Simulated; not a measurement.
**Thickness series of a TaC/AlN/ZrN junction**

How fast does the current through TaC/AlN/ZrN fall with each added layer? The lower electrode is TaC rock salt(111), the upper one ZrN rock salt(111); the barrier is AlN wurtzite(0001) (whole bilayers). In the first transport cell, after relaxation, the nearest pair of electrode and barrier is C–N at 3.13 Å, at a slant, too long for a bond, at the lower face and N–Al at 1.92 Å, along the normal, at the upper one. A gap without bonds adds to the barrier. All share a net of side 3.149 Å, which strains the lower electrode by -0.6 %, the upper one by -3.2 % and the barrier by +0.6 %, against typed lattice constants near PBE's. The first steps treat the bulk electrodes alone.

Main program and level: unnamed code; PBE DFT, plane waves, PAW files, in the first sound run; inputs show where later runs differ.

This is a report of a sequence of runs, with most program output left out.

## 1. The starting structure

Symmetry: R-3m, No. 166, trigonal system. The conventional cell has a = 3.149 Å, b = 3.149 Å, c = 7.792 Å, α = 90.00°, β = 90.00°, γ = 120.00°. Ta has 6 C at 2.23 Å nearest. C has 6 Ta at 2.23 Å nearest. Farther neighbours are not listed.

## 2. The strained electrode, electrode TaC rock salt(111)

The electrode is held to the junction's net and relaxed along the normal; its spacing is used for the ideal lead layers.

input.yaml reads:

```yaml
crystal:
  lattice:
    - [3.149, 0.0, 0.0]
    - [-1.5745, 2.7271139965, 0.0]
    - [0.0, 0.0, 7.7918887104]
  atoms:
    - { symbol: Ta, position: [0.0, 0.0, 0.0] }
    - { symbol: C, position: [0.3333333333, 0.6666666667, 0.1666666667] }
    - { symbol: Ta, position: [0.6666666667, 0.3333333333, 0.3333333333] }
    - { symbol: C, position: [0.0, 0.0, 0.5] }
    - { symbol: Ta, position: [0.3333333333, 0.6666666667, 0.6666666667] }
    - { symbol: C, position: [0.6666666667, 0.3333333333, 0.8333333333] }
kpoints:
  mp_grid: { grid: [12, 12, 4] }
scf:
  occupations: { method: fermi_dirac, width: 0.1 }
  max_iter: 150
hamiltonian:
  xc: pbe
relax:
  f_tol: 0.01
  max_steps: 40
  cell: { fix: [a, b, angles] }
```

Launch:

```bash
$ dft run input.yaml --threads 4 --pin off --max-ram 10240MiB --backend cpu --events-out ev --progress --plain --runs-dir out
```

It took 7.2 s on 4 threads of Arm Neoverse V1, shared host; peak memory 0.45 GiB.

Step by step:

| step | energy less that of the first step (eV) | largest force component (eV/Å) | pressure (GPa) | volume (Å³) |
| --- | --- | --- | --- | --- |
| 1 | 0.0000 | 0.0000 | 1.64 | 66.91 |
| 2 | -0.0004 | 0.0000 | 2.75 | 66.69 |
| 3 | -0.0005 | 0.0000 | 2.17 | 66.81 |
| 4* | -0.0003 | 0.0000 | 2.16 | 66.81 |

Relaxation steps marked * repeat the geometry before them on a plane-wave basis chosen anew for their cell, so energy and pressure can jump there. Relaxation step 2 was tried and not accepted.

Forces are held to the 36 operations that the run works with; a distortion that breaks them can't arise in this run.

| conventional cell, symmetrised | before | after | change |
| --- | --- | --- | --- |
| a (Å) | 3.149 | 3.149 | -0.0 % |
| b (Å) | 3.149 | 3.149 | -0.0 % |
| c (Å) | 7.792 | 7.779 | -0.2 % |
| volume (Å³/atom) | 11.15 | 11.13 | -0.2 % |

Final coordinates:

```xyz
6
Lattice="3.1490 0.0000 0.0000 -1.5745 2.7271 0.0000 0.0000 0.0000 7.7795" Properties=species:S:1:pos:R:3 pbc="T T T"
Ta    0.0000    0.0000    0.0000
C     0.0000    1.8181    1.2966
Ta    1.5745    0.9090    2.5932
C     0.0000    0.0000    3.8897
Ta    0.0000    1.8181    5.1863
C     1.5745    0.9090    6.4829
```

This step gave:

| Item | Value |
| --- | --- |
| free energy | -30553.1868 eV |
| Fermi energy | 19.87 eV |
| pressure | 2.164 GPa |

## 3. The strained electrode, electrode ZrN rock salt(111)

System of this step: ZrN. Symmetry: R-3m, No. 166, trigonal system. Conventional cell: a = 3.149 Å, b = 3.149 Å, c = 8.145 Å, α = 90.00°, β = 90.00°, γ = 120.00°. Nearest to Zr lie 6 N at 2.27 Å. N has 6 Zr at 2.27 Å nearest. Farther neighbours and most contacts between anions are not listed.

input.yaml, the sections that differ from step 2:

```yaml
crystal:
  lattice:
    - [3.149, 0.0, 0.0]
    - [-1.5745, 2.7271139965, 0.0]
    - [0.0, 0.0, 8.1452270752]
  atoms:
    - { symbol: Zr, position: [0.0, 0.0, 0.0] }
    - { symbol: "N", position: [0.3333333333, 0.6666666667, 0.1666666667] }
    - { symbol: Zr, position: [0.6666666667, 0.3333333333, 0.3333333333] }
    - { symbol: "N", position: [0.0, 0.0, 0.5] }
    - { symbol: Zr, position: [0.3333333333, 0.6666666667, 0.6666666667] }
    - { symbol: "N", position: [0.6666666667, 0.3333333333, 0.8333333333] }
# kpoints, scf, hamiltonian, relax: as in step 2
```

It took 7.5 s on 4 threads; peak memory 0.47 GiB; 28 s of CPU time.

This run has no spin polarisation although its electron count is odd.

Step by step:

| step | energy less that of the first step (eV) | largest force component (eV/Å) | pressure (GPa) | volume (Å³) |
| --- | --- | --- | --- | --- |
| 1 | 0.0000 | 0.0000 | 10.69 | 69.95 |
| 2 | 0.0006 | 0.0000 | 9.40 | 70.26 |
| 3 | -0.0002 | 0.0000 | 9.99 | 70.11 |
| 4* | -0.0006 | 0.0000 | 10.00 | 70.11 |

Relaxation steps marked * repeat the geometry before them on a plane-wave basis chosen anew for their cell, so energy and pressure can jump there.

The run keeps the 36 symmetry operations that it works with, so distortions that break them were not tested.

| conventional cell, symmetrised | before | after | change |
| --- | --- | --- | --- |
| a (Å) | 3.149 | 3.149 | -0.0 % |
| b (Å) | 3.149 | 3.149 | -0.0 % |
| c (Å) | 8.145 | 8.165 | +0.2 % |
| volume (Å³/atom) | 11.66 | 11.69 | +0.2 % |

The relaxed structure:

```xyz
6
Lattice="3.1490 0.0000 0.0000 -1.5745 2.7271 0.0000 0.0000 0.0000 8.1646" Properties=species:S:1:pos:R:3 pbc="T T T"
Zr    0.0000    0.0000    0.0000
N     0.0000    1.8181    1.3608
Zr    1.5745    0.9090    2.7215
N     0.0000    0.0000    4.0823
Zr    0.0000    1.8181    5.4431
N     1.5745    0.9090    6.8038
```

This step gave:

* free energy: -13713.7652 eV
* Fermi energy: 18.22 eV
* pressure: 9.999 GPa

## 4. Relaxing the interfaces

System of this step: TaC/AlN/ZrN. The cell holds 16 atoms: 2 Ta, 2 C, 6 N, 4 Al and 2 Zr. Its edges and angles: a = 3.149 Å, b = 3.149 Å, c = 35.126 Å, α = 90.0°, β = 90.0°, γ = 120.0°. Vacuum lies along c.

Tunnelling depends exponentially on distance, so the interfaces are relaxed first. A short slab in vacuum serves: only the barrier and the layers next to it are taken over, and later cells can add or drop layers in the barrier's middle. The dipole correction removes the field that unlike faces would set up across the vacuum.

input.yaml reads:

```yaml
crystal:
  lattice:
    - [3.149, 0.0, 0.0]
    - [-1.5745, 2.7271139965, 0.0]
    - [0.0, 0.0, 35.1264043503]
  atoms:
    - { symbol: Ta, position: [0.33333333, 0.66666667, 0.2277489014] }
    - { symbol: C, position: [0.66666667, 0.33333333, 0.2647196117] }
    - { symbol: Ta, position: [0.0, 0.0, 0.3016903219] }
    - { symbol: C, position: [0.33333333, 0.66666667, 0.3386610322] }
    - { symbol: "N", position: [0.66666667, 0.33333333, 0.3699765062] }
    - { symbol: Al, position: [0.0, 0.0, 0.3867685164] }
    - { symbol: "N", position: [0.0, 0.0, 0.4411290921] }
    - { symbol: Al, position: [0.66666667, 0.33333333, 0.4579211024] }
    - { symbol: "N", position: [0.66666667, 0.33333333, 0.5122816781] }
    - { symbol: Al, position: [0.0, 0.0, 0.5290736883] }
    - { symbol: "N", position: [0.0, 0.0, 0.583434264] }
    - { symbol: Al, position: [0.66666667, 0.33333333, 0.6002262743] }
    - { symbol: "N", position: [0.66666667, 0.33333333, 0.6563094413] }
    - { symbol: Zr, position: [0.0, 0.0, 0.6949566604] }
    - { symbol: "N", position: [0.33333333, 0.66666667, 0.7336038795] }
    - { symbol: Zr, position: [0.66666667, 0.33333333, 0.7722510986] }
kpoints:
  mp_grid: { grid: [8, 8, 1] }
scf:
  occupations: { method: fermi_dirac, width: 0.1 }
  max_iter: 150
hamiltonian:
  xc: pbe
efield:
  axis: 3
  dipole_correction: true
relax:
  f_tol: 0.04
  max_steps: 60
output:
  forces: true
```

It took 41 s on 4 threads; peak memory 0.84 GiB.

The steps of the relaxation:

| step | energy less that of the first step (eV) | largest force component (eV/Å) |
| --- | --- | --- |
| 1 | 0.0000 | 3.7035 |
| 2 | -2.0296 | 3.7511 |
| 3 | -2.9505 | 2.0724 |
| 4 | -3.4159 | 0.5442 |
| 5 | -3.5142 | 0.6927 |
| 6 | -3.5631 | 0.1257 |
| 7 | -3.5673 | 0.1775 |
| 8 | -3.5728 | 0.0533 |
| 9 | -3.5731 | 0.0219 |

The run keeps the 6 symmetry operations that it works with, so distortions that break them were not tested.

The atoms that moved most (Å):

| atom | dx | dy | dz | length |
| --- | --- | --- | --- | --- |
| C4 | 0.000 | 0.000 | -0.867 | 0.867 |
| C2 | 0.000 | 0.000 | -0.794 | 0.794 |
| N5 | 0.000 | 0.000 | 0.584 | 0.584 |
| Ta3 | 0.000 | 0.000 | -0.565 | 0.565 |
| Ta1 | 0.000 | 0.000 | -0.553 | 0.553 |
| N7 | 0.000 | 0.000 | 0.372 | 0.372 |
| N9 | 0.000 | 0.000 | 0.310 | 0.310 |
| N11 | 0.000 | 0.000 | 0.296 | 0.296 |

This step gave:

```yaml
free_energy: -33199.4262 eV
fermi_energy: 5.702 eV
```

The largest force component on a free atom ends at 0.022 eV/Å. At one or more of this run's solves the program warned of density in the dipole ramp over its bound, where dipole, forces and levels can be off.

## 5. Transmission over a wide range of energy

This step: PBE DFT, plane waves, PAW files; ballistic transmission by layer matching between semi-infinite leads.

System of this step: TaC/AlN/ZrN. The cell holds 38 atoms: 8 C, 7 Ta, 12 N, 4 Al and 7 Zr. Its edges and angles: a = 3.149 Å, b = 3.149 Å, c = 62.861 Å, α = 90.0°, β = 90.0°, γ = 120.0°. Regions: left electrode, 15 atoms (8 C and 7 Ta); barrier, 8 atoms (4 N and 4 Al); right electrode, 15 atoms (8 N and 7 Zr). Vacuum lies along c.

The relaxed core is set between ideal electrode layers (this cell holds 8 atomic planes between the electrodes; where that differs from the relaxed slab, whole periods were copied in or cut out without a new relaxation), which the solver continues as semi-infinite leads. A wide energy window on a coarse mesh (12×12) shows where the Fermi level lies against the barrier's bands; the projected density of states shows how far the metals' states reach in.

input.yaml reads:

```yaml
crystal:
  lattice:
    - [3.149, 0.0, 0.0]
    - [-1.5745, 2.7271139965, 0.0]
    - [0.0, 0.0, 62.860740842]
  atoms:
    - { symbol: C, position: [0.66666667, 0.33333333, 0.1113572622] }
    - { symbol: Ta, position: [0.0, 0.0, 0.1319835043] }
    - { symbol: C, position: [0.33333333, 0.66666667, 0.1526097464] }
    - { symbol: Ta, position: [0.66666667, 0.33333333, 0.1732359886] }
    - { symbol: C, position: [0.0, 0.0, 0.1938622307] }
    - { symbol: Ta, position: [0.33333333, 0.66666667, 0.2144884728] }
    - { symbol: C, position: [0.66666667, 0.33333333, 0.2351147149] }
    - { symbol: Ta, position: [0.0, 0.0, 0.2557409571] }
    - { symbol: C, position: [0.33333333, 0.66666667, 0.2763671992] }
    - { symbol: Ta, position: [0.66666667, 0.33333333, 0.2969934413] }
    - { symbol: C, position: [0.0, 0.0, 0.3176196834] }
    - { symbol: Ta, position: [0.33333333, 0.66666667, 0.3382459256] }
    - { symbol: C, position: [0.66666667, 0.33333333, 0.3588721677] }
    - { symbol: Ta, position: [0.0, 0.0, 0.3794984098] }
    - { symbol: C, position: [0.33333333, 0.66666667, 0.3953582279] }
    - { symbol: "N", position: [0.66666667, 0.33333333, 0.4359349806] }
    - { symbol: Al, position: [0.0, 0.0, 0.4405062498] }
    - { symbol: "N", position: [0.0, 0.0, 0.4723174326] }
    - { symbol: Al, position: [0.66666667, 0.33333333, 0.4801667993] }
    - { symbol: "N", position: [0.66666667, 0.33333333, 0.511091445] }
    - { symbol: Al, position: [0.0, 0.0, 0.5198621297] }
    - { symbol: "N", position: [0.0, 0.0, 0.5506332401] }
    - { symbol: Al, position: [0.66666667, 0.33333333, 0.5594988609] }
    - { symbol: "N", position: [0.66666667, 0.33333333, 0.5900508203] }
    - { symbol: Zr, position: [0.0, 0.0, 0.6072281594] }
    - { symbol: "N", position: [0.33333333, 0.66666667, 0.6288754346] }
    - { symbol: Zr, position: [0.66666667, 0.33333333, 0.6505227099] }
    - { symbol: "N", position: [0.0, 0.0, 0.6721699852] }
    - { symbol: Zr, position: [0.33333333, 0.66666667, 0.6938172604] }
    - { symbol: "N", position: [0.66666667, 0.33333333, 0.7154645357] }
    - { symbol: Zr, position: [0.0, 0.0, 0.7371118109] }
    - { symbol: "N", position: [0.33333333, 0.66666667, 0.7587590862] }
    - { symbol: Zr, position: [0.66666667, 0.33333333, 0.7804063615] }
    - { symbol: "N", position: [0.0, 0.0, 0.8020536367] }
    - { symbol: Zr, position: [0.33333333, 0.66666667, 0.823700912] }
    - { symbol: "N", position: [0.66666667, 0.33333333, 0.8453481873] }
    - { symbol: Zr, position: [0.0, 0.0, 0.8669954625] }
    - { symbol: "N", position: [0.33333333, 0.66666667, 0.8886427378] }
kpoints:
  mp_grid: { grid: [12, 12, 1] }
scf:
  occupations: { method: fermi_dirac, width: 0.1 }
  max_iter: 150
hamiltonian:
  xc: pbe
output:
  transmission:
    kmesh: [12, 12]
    e_range: [-3, 3]
    de: 0.1
    leads: [[6, 8], [30, 32]]
  dos: { projected: true, e_range: [-6, 5], de: 0.05 }
  write_potential: true
  write_density: true
  volumetric_format: npy
  elf: true
```

Run time: 3.4 min. Hardware: 4 threads; peak memory 3.4 GiB; 13 min of CPU time.

Numbers from this step:

```
free energy                                         : -107611.2821 eV
Fermi energy                                        : 10.83 eV
level to which the leads are filled                 : 0 eV from the Fermi level
transmission at the Fermi level (a spin, zone mean) : 0.006000
channels of the lower lead                          : 1.208
channels of the upper lead                          : 1.333
potential step in the lower lead                    : 77.2 meV
potential step in the upper lead                    : 26 meV
```

One spin. The transmission, zone mean by energy, zero at the Fermi level:

| energy (eV) | transmission, zone mean |
| --- | --- |
| -3.00 | 0.0286 |
| -2.80 | 1.0e-12 |
| -2.60 | 2.4e-13 |
| -2.40 | 2.5e-4 |
| -2.20 | 7.7e-4 |
| -2.00 | 0.00298 |
| -1.80 | 0.0563 |
| -1.60 | 0.0878 |
| -1.30 | 0.0422 |
| -1.10 | 0.0206 |
| -0.90 | 0.0133 |
| -0.70 | 0.00241 |
| -0.50 | 0.00324 |
| -0.30 | 0.00350 |
| -0.10 | 0.0179 |
| 0.00 | 0.00600 |
| 0.10 | 0.00658 |
| 0.30 | 9.3e-4 |
| 0.50 | 4.9e-4 |
| 0.70 | 3.2e-4 |
| 0.90 | 2.3e-4 |
| 1.10 | 1.7e-4 |
| 1.30 | 1.1e-4 |
| 1.60 | 6.3e-5 |
| 1.80 | 4.7e-5 |
| 2.00 | 5.2e-5 |
| 2.20 | 4.7e-5 |
| 2.40 | 7.4e-5 |
| 2.60 | 3.6e-5 |
| 2.80 | 4.1e-5 |
| 3.00 | 4.6e-5 |

One spin. The open channels, zone mean by energy, zero at the Fermi level:

| energy (eV) | lower lead | upper lead |
| --- | --- | --- |
| -3.00 | 0.792 | 0.167 |
| -2.70 | 0.667 | 0.118 |
| -2.40 | 0.5 | 0.271 |
| -2.10 | 0.333 | 0.396 |
| -1.90 | 0.417 | 0.396 |
| -1.60 | 0.583 | 0.521 |
| -1.30 | 0.785 | 0.729 |
| -1.00 | 0.938 | 0.729 |
| -0.70 | 1.05 | 0.944 |
| -0.40 | 1.17 | 1.07 |
| -0.10 | 1.21 | 1.29 |
| 0.00 | 1.21 | 1.33 |
| 0.10 | 1.38 | 1.29 |
| 0.40 | 1.38 | 1.5 |
| 0.70 | 1.56 | 1.5 |
| 1.00 | 1.72 | 1.71 |
| 1.30 | 1.93 | 1.67 |
| 1.60 | 1.76 | 1.79 |
| 1.90 | 2.10 | 1.97 |
| 2.10 | 2.26 | 1.93 |
| 2.40 | 2.39 | 2.31 |
| 2.70 | 2.25 | 2.16 |
| 3.00 | 2.15 | 1.93 |

Transmission over k1 and k2. At 0.0000 eV from the Fermi level.

Ten even steps from '0' (0.0000) to '9' (0.0525):
```
000220000000
000101000000
121400412100
020000000200
001008800100
000408980400
000100880010
000200000002
100121400412
000000010100
000000002200
000100000100
```
Columns: k1 (b1) from -0.5 to 0.417; rows upwards: k2 (b2) from -0.5 to 0.417.

Open channels of the lower lead over k1 and k2. At 0.0000 eV from the Fermi level.

Ten even steps from '_' (0.00) to '@' (3.00):
```
------****--------------
--------------------__--
****------------****----
--**----**--**----**----
----------****----------
--------****@@****------
------------****--------
------**----**--**----**
**----****------------**
----__------------------
----------------****----
------**----------**----
```
Columns: k1 (b1) from -0.5 to 0.417; rows upwards: k2 (b2) from -0.5 to 0.417.

Open channels of the upper lead over k1 and k2. At 0.0000 eV from the Fermi level.

Ten even steps from '0' (0.00) to '9' (3.00):
```
333663333333
333363333303
663366336633
366636366633
333666666333
333336963333
333366666633
333666363666
633663366336
330333336333
333333336633
333633333633
```
Columns: k1 (b1) from -0.5 to 0.417; rows upwards: k2 (b2) from -0.5 to 0.417.

Projected DOS an atom over height of the atomic layer and energy from the Fermi level. Layers: C Ta C Ta C Ta C Ta C Ta C Ta C Ta C AlN N Al N Al N Al N Zr N Zr N Zr N Zr N Zr N Zr N Zr N; projections on atoms miss part of the total, and the computed bands can run out at the top of the range; a column is the mean of 3 neighbouring layers, the last of those left over.

Ten even steps from '0' (0.00 states/eV) to '9' (3.05 states/eV), each cell a mean:
```
1000100001000
1111000113120
1323100123220
1323100113120
1312100113120
1212000112110
1112000011110
0111000011110
0111000001010
1101000001001
2101210001019
1101310000004
1000121000003
1000013100002
1000023200013
2000112200000
0000112100000
1111211111110
2223311121230
1555111154530
1222112143420
0000001122210
```
Columns: height of the atomic layer (Å) from 8.3 to 55.9 (not evenly spaced); rows upwards: energy from the Fermi level (eV) from -6 to 5.

ELF in the ca plane at fractional y = 0.000, with atoms of Ta and C and Al and N and Zr within 0.2 Å of it. It is the smooth field of the valence electrons, not physical close to the nuclei.

Ten even steps from '0' (0.01) to '9' (0.87), each cell a mean:
```
22587358632212664751110010003896587301000079
21258886311342367523310145422479996213542147
21124652112465212367620268862136773125787313
23321321232477533688720268863001211146887310
22212431222477422588720268863113442136887311
21136874211454234335520257742368985114775225
22378788522221577731210122002688897212210059
12586138732112741661110000003994277300000079
```
Columns run along c (16.0 Å, from fractional 0.29 to 0.54 of the cell), rows up along a (3.1 Å). Atoms in or near the plane, at fractional coordinates: C at (0.32, 0.00), Ta at (0.38, 0.00), Al at (0.44, 0.00), N at (0.47, 0.00), Al at (0.52, 0.00).

Valence density in the ca plane at fractional y = 0.000, with atoms of Ta and C and Al and N and Zr within 0.2 Å of it. It is the smooth field of the valence electrons, not physical close to the nuclei.

Ten steps, logarithmic in the rise over the least value, from '0' (0.0 e/Å³) to '9' (4.3 e/Å³), each cell a mean:
```
00000000000000000123589997433345777654333479
00000000000000001233468875444445666554444468
00000000000000001234445544555555455455555545
00000000000000001245544445555665444456655554
00000000000000001244544445555565444456555544
00000000000000001234456765444445555544444456
00000000000000000123589986433345677654333479
00000000000000000123699997433345788754333589
```
Columns run along c (16.0 Å, from fractional 0.00 to 0.25 of the cell), rows up along a (3.1 Å). Atoms in or near the plane, at fractional coordinates: Ta at (0.13, 0.00), C at (0.19, 0.00).

Electrostatic potential energy in the ca plane at fractional y = 0.000, with atoms of Ta and C and Al and N and Zr within 0.2 Å of it. With pseudopotentials it is smooth inside the atoms' cores, unlike the true potential.

Ten even steps from '0' (-45 eV) to '9' (18 eV), each cell a mean:
```
99999999999999999998620015788888401588888740
99999999999999999999753247888888766788888864
99999999999999999999887778887667888776788887
99999999999999999998888888887556788765678888
99999999999999999999888888887656788765678888
99999999999999999999875567888777888877788875
99999999999999999998740026888888633788888751
99999999999999999998610004788888300488888730
```
Columns run along c (16.0 Å, from fractional 0.00 to 0.25 of the cell; values clipped at the 3rd and 97th percentile), rows up along a (3.1 Å). Atoms in or near the plane, at fractional coordinates: Ta at (0.13, 0.00), C at (0.19, 0.00).

At the Fermi level the transmission is 0.0060, as a zone mean for one spin on this coarse mesh. At the Fermi level the layers of this cell's barrier hold from 0.0053 to 0.93 states an eV and atom. In the worse lead the potential repeats within 77 meV, which the program flags as too much for a lead, so G carries that doubt.

(Continued in part 2 of 3.)

[Logs are printed without paths, hosts, clocks, repeated set-up lines and the standing remarks that a program may print on its own settings, such as how far it seeks lower states.]

[Hosts, paths, dates, database ids (printed as entryN), source tags and the programs' standing remarks are cut or masked in the printed files.]
